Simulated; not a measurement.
# 1T-PtSSe bilayer, AA: dipole of the cell against applied field, fitted and tested on a withheld row

System: 1T-PtSSe bilayer, AA, 2 Se, 2 Pt and 2 S in the cell. Cell as run: a = 3.647, b = 3.647, c = 25.397 Å, angles 90.0, 90.0, 120.0°, 6 atoms. From the study “1T-PtSSe bilayer (AA) in a perpendicular field”.

Method: plane-wave DFT, PBE-D3(BJ), built-in PAW; response to a field along the normal, atoms held. The program's warnings: xc potential rough in thin density. Semilocal functionals give gaps that are too small, and excitons are not included. Spin-orbit coupling is left out, which matters for the bands of elements this heavy.

Results; the value marked ? is withheld:

```tsv
applied field (V/Å)	dipole of the cell (e·Å)
-0.1	-0.1294
0	-0.0701
0.1	?
0.2	0.0486
0.3	0.1081
```

Q: Choose a law, fit it, and give the withheld dipole of the cell (applied field = 0.1 V/Å).

**Law.** In a weak field the induced dipole is proportional to the field, so the points should lie on a straight line whose intercept is the permanent dipole. In symbols, p = c0 + c1 F, with dipole of the cell in e·Å.

**Fit.** Least squares on 4 rows: the means are 0.1 for F and -0.0107 for the value; the sums about the means are Sxx = 0.1 and Sxy = 0.05937. So c1 = Sxy/Sxx = 0.5937 and c0 = -0.0107 − c1 × 0.1 = -0.07007.

```tsv
applied field (V/Å)	computed	fit	computed − fit
-0.1	-0.1294	-0.12944	0.00004
0	-0.0701	-0.07007	-0.00003
0.2	0.0486	0.04867	-0.00007
0.3	0.1081	0.10804	0.00006
```

The slope, 0.594 e Å²/V, is the response of the cell; times 14.40 eV Å it is a polarisability volume α of 8.55 Å³. Over the cell's area of 11.52 Å², 4πα/A = 9.33 Å, which in a slab model is d (1 − 1/ε).

**Prediction.** At applied field = 0.1 V/Å the law predicts -0.01070 e·Å. The computed value is -0.0108 e·Å, 0.00010 below the prediction. The row lies between fitted rows, so this is an interpolation. The miss is 1.9 times the rms residual of the fit, 0.00005.

Wall times in the study that this comes from, which may hold more runs than are used here (PBE-D3(BJ), PtSeS, 6 atoms, k-mesh 18×18×1, cutoff 420 eV), all on 4 threads of Intel Xeon at 2.50GHz (Skylake/Cascade Lake), shared host:

| run | runs | wall time |
| --- | --- | --- |
| SCF, bands and DOS | 1 | 51 s |
| SCF and bands | 4 | 48 to 52 s each |

[Logs are printed without paths, hosts, clocks, repeated set-up lines and the standing remarks that a program may print on its own settings, such as how far it seeks lower states.]

[Hosts, paths, dates, database ids (printed as entryN), source tags and the programs' standing remarks are cut or masked in the printed files.]

[Maps of the electrostatic potential energy from the program leave out the sawtooth potential of an applied field or a dipole correction, so their vacuum need not be flat; planar profiles and work functions include it.]
